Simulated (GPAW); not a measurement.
## Near-edge structure at the Sc K edge of ScHg (Pm-3m)

What does one-electron theory with a core hole give for the Sc K edge of ScHg (Pm-3m)?

Method: X-ray absorption from dipole matrix elements to empty bands, plane-wave PAW LDA, without spin-orbit coupling, in GPAW 26.7.0.

## Step 1: The structure

It takes space group Pm-3m (No. 221, cubic). The conventional cell has a = 3.480 Å, b = 3.480 Å, c = 3.480 Å, α = 90.00°, β = 90.00°, γ = 90.00°. Nearest to Hg lie 8 Sc at 3.01 Å. Nearest to Sc lie 8 Hg at 3.01 Å. Farther neighbours are not listed.

As a file:

```xyz
2
Lattice="3.4800 0.0000 0.0000 0.0000 3.4800 0.0000 0.0000 0.0000 3.4800" Properties=species:S:1:pos:R:3 pbc="T T T"
Hg    0.0000    0.0000    0.0000
Sc    1.7400    1.7400    1.7400
```

## Step 2: The field without a hole

A plain self-consistent run shows whether there is a gap, which decides the set-up of the core-hole run.

Input file scf.py:

```python
import numpy as np
from ase import Atoms
from ase.parallel import parprint, paropen
from gpaw import GPAW, PW, FermiDirac, Mixer, MixerDif, setup_paths
from gpaw.test import gen
setup_paths.insert(0, '.')
gen('Sc', name='nch1s', xcname='LDA', corehole=(1, 0, 0), write_xml=True)
from gpaw.mpi import world
world.barrier()

atoms = Atoms('HgSc',
    cell=[[3.48, 0, 0],
     [0, 3.48, 0],
     [0, 0, 3.48]],
    scaled_positions=[[0, 0, 0],
     [0.5, 0.5, 0.5]],
    pbc=True)
atoms.calc = calc = GPAW(legacy_gpaw=True, mode=PW(430, force_complex_dtype=True), xc='LDA', setups={1: 'nch1s'},
    kpts={'size': (7, 7, 7), 'gamma': True}, occupations=FermiDirac(0.05),
    charge=0, mixer=Mixer(0.1, 5, 50), maxiter=150,
    convergence={'density': 0.0001, 'eigenstates': 1e-6}, txt='scf.txt')
energy = atoms.get_potential_energy() + calc.get_reference_energy()
ef = calc.get_fermi_level()
out = dict(energy=energy, fermi=ef, forces=atoms.get_forces().tolist())
parprint(f'all-electron energy {energy:.4f} eV, Fermi level {ef:.4f} eV')
ev = np.array([[calc.get_eigenvalues(k, s) for k in range(len(calc.get_ibz_k_points()))] for s in range(calc.get_number_of_spins())])
out['homo'], out['lumo'], out['counts'] = ev[ev < ef].max(), ev[ev > ef].min(), sorted(set((ev < ef).sum((0, 2)).tolist()))
out['filled'] = (ev[:, 0] < ef).sum(1).tolist()
import json
with paropen('out.json', 'w') as f:
    json.dump(out, f)
```

The run is started by

```
OMP_NUM_THREADS=1 mpirun -n 4 gpaw python scf.py
```

Numbers of over 12 decimals in the logs are rounded to 6 here.

Output:

```text
Input parameters:
  convergence: {density: 0.0001,
                eigenstates: 1e-06}
  kpts: {gamma: True,
         size: (7, 7, 7)}
  maxiter: 150
  mixer: {backend: pulay,
          beta: 0.1,
          method: separate,
          nmaxold: 5,
          weight: 50}
  mode: {ecut: 430.0,
         force_complex_dtype: True,
         name: pw}
  occupations: {fixmagmom: False,
                name: fermi-dirac,
                width: 0.05}
  setups: {1: nch1s}

Initialize ...

[... PAW data sets ...]

Reference energy: -553606.589292  # eV

Spin-paired calculation

[... convergence settings ...]
Symmetries present (total): 48
  [... symmetry matrices ...]

343 k-points: 7 x 7 x 7 Monkhorst-Pack grid
20 k-points in the irreducible part of the Brillouin zone
       k-points in crystal coordinates                weights
   0:     0.00000000    0.00000000    0.00000000          1/343
   1:     0.14285714    0.00000000    0.00000000          6/343
   2:     0.14285714    0.14285714    0.00000000         12/343
   3:     0.14285714    0.14285714    0.14285714          8/343
   4:     0.28571429    0.00000000    0.00000000          6/343
   5:     0.28571429    0.14285714    0.00000000         24/343
   6:     0.28571429    0.14285714    0.14285714         24/343
   7:     0.28571429    0.28571429    0.00000000         12/343
   8:     0.28571429    0.28571429    0.14285714         24/343
   9:     0.28571429    0.28571429    0.28571429          8/343
          ...
  19:     0.42857143    0.42857143    0.42857143          8/343

Wave functions: Plane wave expansion
  Cutoff energy: 430.000 eV
  Number of coefficients (min, max): 841, 870
  Pulay-stress correction: 0.000000 eV/Ang^3 (de/decut=0.000000)
  Using FFTW library
  Wavefunction extrapolation:
    Improved wavefunction reuse through dual PAW basis

Occupation numbers: Fermi-Dirac:
  width: 0.0500  # eV

Eigensolver
   Davidson(niter=2)

Densities:
  Coarse grid: 18*18*18 grid
  Fine grid: 36*36*36 grid
  Total Charge: 0.000000

Density mixing:
  Method: separate
  Backend: pulay
  Linear mixing parameter: 0.1
  old densities: 5
  Width of damping distribution: 1.1
  Damping of long wavelength oscillations: 50

[... Hamiltonian set-up ...]
Number of atoms: 2
Number of atomic orbitals: 25
Number of bands in calculation: 22
Number of valence electrons: 29
Bands to converge: occupied

... initialized

Initializing position-dependent things.

Density initialized from atomic densities
Creating initial wave functions:
  22 bands from LCAO basis set

Positions:
   0 Hg     0.000000    0.000000    0.000000    ( 0.0000,  0.0000,  0.0000)
   1 Sc     1.740000    1.740000    1.740000    ( 0.0000,  0.0000,  0.0000)

Unit cell:
           periodic     x           y           z      points  spacing
  1. axis:    yes    3.480000    0.000000    0.000000    18     0.1933
  2. axis:    yes    0.000000    3.480000    0.000000    18     0.1933
  3. axis:    yes    0.000000    0.000000    3.480000    18     0.1933

  Lengths:   3.480000   3.480000   3.480000
  Angles:   90.000000  90.000000  90.000000

Effective grid spacing dv^(1/3) = 0.1933

iter:   1    -8.454183
iter:   2    -8.305843   -0.37  -1.46
iter:   3    -8.071207   -0.97  -1.53
iter:   4    -8.056121   -2.00  -1.92
iter:   5    -8.233241   -1.61  -1.90
iter:   6    -8.283916   -0.76  -1.93
iter:   7    -8.082236   -2.52  -1.97
iter:   8    -8.058098   -2.37  -2.40
iter:   9    -8.054487   -3.42  -2.94
iter:  10    -8.056112c  -3.43  -2.63
iter:  11    -8.056211c  -4.61  -3.82
iter:  12    -8.056203c  -5.41  -4.05c
iter:  13    -8.056172c  -5.86  -4.06c
iter:  14    -8.056174c  -6.51c -3.82
iter:  15    -8.056178c  -6.96c -3.90
iter:  16    -8.056165c  -5.50  -4.01c
iter:  17    -8.056165c  -7.01c -4.25c

Converged after 17 iterations.

Dipole moment: (-0.000000, -0.000000, 0.000000) |e|*Ang

Energy contributions relative to reference atoms: (reference = -553606.589292)

Kinetic:         +9.454686
Potential:       -5.538963
External:        +0.000000
XC:             -10.132827
Entropy (-ST):   -0.014829
Local:           -1.831647
SIC:             +0.000000
--------------------------
Free energy:     -8.063580
Extrapolated:    -8.056165

Showing only first 2 kpts
 Kpt  Band  Eigenvalues  Occupancy
  0    12      0.59636    2.00000
  0    13      8.15313    0.00339
  0    14      8.15313    0.00339
  0    15     10.28428    0.00000

  1    12      0.61175    2.00000
  1    13      8.00076    0.06895
  1    14      8.08754    0.01251
  1    15      9.77211    0.00000

Fermi level: 7.83414

No gap
No difference between direct/indirect transitions

Forces in eV/Ang:
  0 Hg    0.00000    0.00000    0.00000
  1 Sc    0.00000    0.00000    0.00000
Scalar-relativistic atomic LDA calculation for Sc (Scandium, Z=21)
Core hole in 1s state (1s occupation: 2.0)
600 radial gridpoints.
|------------------------------------------------|
|------------------------------------------------|
[... the atom generator's iteration count ...]

Energy contributions:
-------------------------
Kinetic:     +767.457608
XC:           -37.092069
Potential:  -1492.606323
-------------------------
Total:       -762.240784

state      eigenvalue         ekin         rmax
-----------------------------------------------
1s^2.0 :  -161.115533   213.479235        0.048
2s^2.0 :   -17.378234    36.310250        0.284
2p^6.0 :   -14.259882    35.282801        0.232
3s^2.0 :    -2.010394     7.346128        0.926
3p^6.0 :    -1.233599     6.170333        0.967
3d^1.0 :    -0.125875     2.904225        1.096
4s^2.0 :    -0.157729     0.781674        3.069
4p^0.0 :    -0.055869     0.428549        4.035
-----------------------------------------------
(units: Bohr and Hartree)

Generating PAW setup
Kinetic energy of the core from tauc = 714.815722
Cutoffs:
rc(s)=2.320
rc(p)=2.420
rc(d)=2.260
rc(vbar)=2.260
rc(comp)=2.320
rc(nct)=2.420

Kinetic energy of the core states: 711.275779
Charge: 0.0
Core electrons: 10.0
Valence electrons: 11.0
Pseudo-core charge: 0.000003
Shape function alpha=1.858
Pseudo-electron charge 5.370589
state    eigenvalue         norm
--------------------------------
3s(2) :    -2.010394     0.485647
4s(2) :    -0.157729     0.974367
3p(6) :    -1.233599     0.308068
4p(0) :    -0.055869     0.980668
3d(1) :    -0.125875     0.602148
*d    :     0.874125
--------------------------------

Diagonalizing with gridspacing h=0.050

state   all-electron     PAW
-------------------------------
3s:      -2.010394    -2.010857
3p:      -1.233599    -1.234662
3d:      -0.125875    -0.126424
*f:                    0.063053
-------------------------------
all-electron energy -553614.6455 eV, Fermi level 7.8341 eV
```

The job ended after 4.6 s (4 MPI ranks of Intel Xeon 6975P-C (Granite Rapids), shared host; peak memory 0.17 GiB).

The mesh shows no gap, so the system is treated as a metal and the core electron is put at the Fermi level (neutral cell).

## Step 3: Spectrum without a core hole, Sc atom 2

Without a hole the spectrum is the empty density of states of the right symmetry on the absorber, weighted by matrix elements. It needs only the small cell and serves as the baseline. The data set with a hole of occupation 0 only carries the core orbital.

The absorber has 8 Hg at 3.01 Å and 6 Sc at 3.48 Å (cube and octahedron, as in bcc, site symmetry m-3m).

Input file xas.py:

```python
import numpy as np
from ase import Atoms
from ase.parallel import parprint, paropen
from gpaw import GPAW, PW, FermiDirac, Mixer, MixerDif, setup_paths
from gpaw.test import gen
setup_paths.insert(0, '.')
gen('Sc', name='nch1s', xcname='LDA', corehole=(1, 0, 0), write_xml=True)
from gpaw.mpi import world
world.barrier()

atoms = Atoms('HgSc',
    cell=[[3.48, 0, 0],
     [0, 3.48, 0],
     [0, 0, 3.48]],
    scaled_positions=[[0, 0, 0],
     [0.5, 0.5, 0.5]],
    pbc=True)
atoms.calc = calc = GPAW(legacy_gpaw=True, mode=PW(430, force_complex_dtype=True), xc='LDA', setups={1: 'nch1s'},
    kpts={'size': (10, 10, 10), 'gamma': True}, occupations=FermiDirac(0.1),
    charge=0, mixer=Mixer(0.1, 5, 50), maxiter=150,
    convergence={'density': 0.0001, 'eigenstates': 1e-6}, txt='scf.txt')
energy = atoms.get_potential_energy() + calc.get_reference_energy()
ef = calc.get_fermi_level()
out = dict(energy=energy, fermi=ef, forces=atoms.get_forces().tolist())
parprint(f'all-electron energy {energy:.4f} eV, Fermi level {ef:.4f} eV')
ev = np.array([[calc.get_eigenvalues(k, s) for k in range(len(calc.get_ibz_k_points()))] for s in range(calc.get_number_of_spins())])
out['homo'], out['lumo'], out['counts'] = ev[ev < ef].max(), ev[ev > ef].min(), sorted(set((ev < ef).sum((0, 2)).tolist()))
out['filled'] = (ev[:, 0] < ef).sum(1).tolist()

from ase.units import Ha
from gpaw.xas import dipole_matrix_elements
nb = int(calc.get_number_of_electrons() / 2) + 33
top = nb
nscf = calc.fixed_density(kpts={'size': (7, 7, 7), 'gamma': True},
    convergence={'eigenstates': 1.0}, txt='nscf.txt')
nscf.diagonalize_full_hamiltonian(nbands=nb)
cell = atoms.cell.array
ops = [cell.T @ U.T @ np.linalg.inv(cell.T) for U in nscf.wfs.kd.symmetry.op_scc]
E = np.arange(-25, 34, 0.1)
fwhm = np.interp(E, [4, 25], [0.9, 3.5])
Y, X, zero, highest = 0, 0, 1e9, 1e9
for spin in range(nscf.get_number_of_spins()):
    wfs = nscf.wfs
    mine = wfs.bd.get_slice()  # this rank's bands
    A = dipole_matrix_elements(wfs.setups[1])
    eps = np.zeros((wfs.kd.nibzkpts, nb))
    d = np.zeros((3, A.shape[1], wfs.kd.nibzkpts, nb), complex)
    for kpt in wfs.kpt_u:
        if kpt.s == spin and 1 in kpt.P_ani:
            eps[kpt.k, mine] = kpt.eps_n * Ha
            d[:, :, kpt.k, mine] = (kpt.weight * wfs.nspins / 2) ** 0.5 * np.inner(A, kpt.P_ani[1])
    world.sum(eps)
    world.sum(d)
    T = np.einsum('amkn,bmkn->abkn', d, d.conj()).real
    T = sum(np.einsum('ai,ijkn,bj->abkn', R, T, R) for R in ops) / len(ops)
    empty = eps > ef
    zero, highest = min(zero, eps[empty].min()), min(highest, eps[:, top - 1].min())
    lines = [(eps, T, empty)] if spin == 0 else lines + [(eps, T, empty)]
for eps, T, empty in lines:
    f = np.einsum('aakn->akn', T).reshape(3, -1)
    x = eps.ravel() - zero
    w = np.interp(x, E, fwhm) / 2.35482
    g = np.exp(-0.5 * ((E[:, None] - x) / w) ** 2) / (w * (2 * np.pi) ** 0.5)
    Y = Y + (f * empty.ravel()) @ g.T
    X = X + (f * ~empty.ravel()) @ g.T
out.update(E=E.round(2).tolist(), xas=Y.tolist(), xes=X.tolist(), zero=zero, valid=highest - zero, nk=len(eps), nb=nb)
for i in range(0, len(E), 10):
    parprint(f'{E[i]:7.2f}', *(f'{v:10.3e}' for v in Y[:, i]))
import json
with paropen('out.json', 'w') as f:
    json.dump(out, f)
```

The run is started by

```
OMP_NUM_THREADS=1 mpirun -n 4 gpaw python xas.py
```

Output:

```text
Input parameters:
  convergence: {density: 0.0001,
                eigenstates: 1e-06}
  kpts: {gamma: True,
         size: (10, 10, 10)}
  maxiter: 150
  mixer: {backend: pulay,
          beta: 0.1,
          method: separate,
          nmaxold: 5,
          weight: 50}
  mode: {ecut: 430.0,
         force_complex_dtype: True,
         name: pw}
  occupations: {fixmagmom: False,
                name: fermi-dirac,
[...]
*d    :     0.874125
--------------------------------

Diagonalizing with gridspacing h=0.050

state   all-electron     PAW
-------------------------------
3s:      -2.010394    -2.010857
3p:      -1.233599    -1.234662
3d:      -0.125875    -0.126424
*f:                    0.063053
-------------------------------
all-electron energy -553614.6367 eV, Fermi level 7.8421 eV
[...]
32.00  1.041e-06  1.041e-06  1.041e-06
  33.00  1.040e-06  1.040e-06  1.040e-06
[key lines of the parts left out:]
Converged after 55 iterations.
Dipole moment: (-0.000000, -0.000000, -0.000000) |e|*Ang
Free energy:     -8.083316
Fermi level: 7.84213
```

Wall time 20 s (4 MPI ranks); peak memory 0.27 GiB; 77 s of CPU time.

The Sc K spectrum, Sc atom 2, no core hole (energy from the lowest empty level; intensity scaled to a mean of 1 over the first 20 eV):

| E (eV) | intensity |
| --- | --- |
| -2.0 | 0.00 |
| -1.4 | 0.00 |
| -0.8 | 0.02 |
| -0.2 | 0.20 |
| 0.4 | 0.32 |
| 1.0 | 0.34 |
| 1.6 | 0.37 |
| 2.2 | 0.42 |
| 2.8 | 0.39 |
| 3.4 | 0.47 |
| 4.0 | 0.64 |
| 4.6 | 0.54 |
| 5.2 | 0.66 |
| 5.8 | 0.75 |
| 6.4 | 0.78 |
| 7.0 | 0.84 |
| 7.6 | 0.87 |
| 8.2 | 0.81 |
| 8.8 | 0.87 |
| 9.4 | 1.13 |
| 10.0 | 1.47 |
| 10.6 | 1.65 |
| 11.2 | 1.64 |
| 11.8 | 1.75 |
| 12.4 | 2.02 |
| 13.0 | 2.15 |
| 13.6 | 1.93 |
| 14.2 | 1.51 |
| 14.8 | 1.13 |
| 15.4 | 0.90 |
| 16.0 | 0.83 |
| 16.6 | 0.90 |
| 17.2 | 0.98 |
| 17.8 | 1.02 |
| 18.4 | 1.02 |
| 19.0 | 1.00 |
| 19.6 | 0.97 |
| 20.2 | 0.94 |
| 20.8 | 0.93 |
| 21.4 | 0.96 |
| 22.0 | 1.03 |
| 22.6 | 1.14 |
| 23.2 | 1.24 |
| 23.8 | 1.31 |
| 24.4 | 1.34 |
| 25.0 | 1.34 |
| 25.6 | 1.33 |
| 26.2 | 1.34 |
| 26.8 | 1.36 |
| 27.4 | 1.38 |
| 28.0 | 1.39 |
| 28.6 | 1.40 |
| 29.2 | 1.40 |
| 29.8 | 1.41 |
| 30.4 | 1.43 |
| 31.0 | 1.45 |
| 31.6 | 1.45 |

Main maxima below 30 eV (height): 4.1 eV (0.64), 7.5 eV (0.87), 12.9 eV (2.15) and 18.0 eV (1.03). A K edge sees empty p states. The weak features of the first eV are p character mixed into the empty d bands; the main 4p edge lies above them.

The same matrix elements for filled bands give the Sc K emission of Sc atom 2 (ground-state approximation; energy from the lowest empty level, largest value 1):

| E (eV) | emission |
| --- | --- |
| -24.00 | 0.00 |
| -23.25 | 0.00 |
| -22.50 | 0.00 |
| -21.75 | 0.00 |
| -21.00 | 0.00 |
| -20.25 | 0.00 |
| -19.50 | 0.00 |
| -18.75 | 0.00 |
| -18.00 | 0.00 |
| -17.25 | 0.00 |
| -16.50 | 0.00 |
| -15.75 | 0.00 |
| -15.00 | 0.00 |
| -14.25 | 0.00 |
| -13.50 | 0.00 |
| -12.75 | 0.00 |
| -12.00 | 0.00 |
| -11.25 | 0.00 |
| -10.50 | 0.00 |
| -9.75 | 0.00 |
| -9.00 | 0.01 |
| -8.25 | 0.33 |
| -7.50 | 0.69 |
| -6.75 | 0.25 |
| -6.00 | 0.26 |
| -5.25 | 0.47 |
| -4.50 | 0.30 |
| -3.75 | 0.09 |
| -3.00 | 0.14 |
| -2.25 | 0.35 |
| -1.50 | 0.78 |
| -0.75 | 0.90 |
| 0.00 | 0.38 |
| 0.75 | 0.02 |
| 1.50 | 0.00 |
| 2.25 | 0.00 |
| 3.00 | 0.00 |

Emission maxima: -7.6 eV (0.74), -5.2 eV (0.48) and -1.0 eV (1.00).

## Step 4: Supercell without a hole, the energy reference

The photon energy needs a difference of total energies, so the cell and mesh of the coming hole run are first run without a hole.

Changes to scf.py since step 2:

```diff
@@ -10,11 +10,17 @@
 
-atoms = Atoms('HgSc',
-    cell=[[3.48, 0, 0],
-     [0, 3.48, 0],
-     [0, 0, 3.48]],
+atoms = Atoms('Hg4Sc4',
+    cell=[[3.48, 3.48, 3.48],
+     [-3.48, 3.48, -3.48],
+     [-3.48, -3.48, 3.48]],
     scaled_positions=[[0, 0, 0],
-     [0.5, 0.5, 0.5]],
+     [0, 0.5, 0.5],
+     [0.5, 0, 0.5],
+     [0.5, 0.5, 0],
+     [0.5, 0, 0],
+     [0.5, 0.5, 0.5],
+     [0, 0, 0.5],
+     [0, 0.5, 0]],
     pbc=True)
-atoms.calc = calc = GPAW(legacy_gpaw=True, mode=PW(430, force_complex_dtype=True), xc='LDA', setups={1: 'nch1s'},
-    kpts={'size': (7, 7, 7), 'gamma': True}, occupations=FermiDirac(0.05),
+atoms.calc = calc = GPAW(legacy_gpaw=True, mode=PW(430, force_complex_dtype=True), xc='LDA', setups={4: 'nch1s'},
+    kpts={'size': (5, 5, 5), 'gamma': True}, occupations=FermiDirac(0.1),
     charge=0, mixer=Mixer(0.1, 5, 50), maxiter=150,
```

The run is started by

```
OMP_NUM_THREADS=1 mpirun -n 4 gpaw python scf.py
```

Output:

```text
Input parameters:
  convergence: {density: 0.0001,
                eigenstates: 1e-06}
  kpts: {gamma: True,
         size: (5, 5, 5)}
  maxiter: 150
  mixer: {backend: pulay,
          beta: 0.1,
          method: separate,
          nmaxold: 5,
          weight: 50}
  mode: {ecut: 430.0,
         force_complex_dtype: True,
         name: pw}
  occupations: {fixmagmom: False,
                name: fermi-dirac,
[...]
4s(2) :    -0.157729     0.974367
3p(6) :    -1.233599     0.308068
4p(0) :    -0.055869     0.980668
3d(1) :    -0.125875     0.602148
*d    :     0.874125
--------------------------------

Diagonalizing with gridspacing h=0.050

state   all-electron     PAW
-------------------------------
3s:      -2.010394    -2.010857
3p:      -1.233599    -1.234662
3d:      -0.125875    -0.126424
*f:                    0.063053
-------------------------------
all-electron energy -2214458.5452 eV, Fermi level 7.8436 eV
[key lines of the parts left out:]
Converged after 28 iterations.
Dipole moment: (0.000000, 0.000000, 0.000000) |e|*Ang
Free energy:    -32.330091
Fermi level: 7.84362
```

The job ended after 38 s (4 MPI ranks; peak memory 0.27 GiB; 2.5 min of CPU time).

Reference energy: -2214458.545 eV with the cores included.

(Part 1 of 3 ends here.)

[Banner, clock and machine lines of the logs are left out without a mark of their own.]

[Logs are printed without paths, hosts, clocks, repeated set-up lines and the standing remarks that a program may print on its own settings, such as how far it seeks lower states.]

[Hosts, paths, dates, database ids (printed as entryN), source tags and the programs' standing remarks are cut or masked in the printed files.]

[Lists of maxima count a maximum above −3 eV only where it reaches 4 % of the highest in the window and stands out from its surroundings by 2 % of it (1.5 % where it reaches 55 %); shoulders and weaker maxima are passed over, and of the rest the first, up to two pre-edge ones and the few strongest are named.]
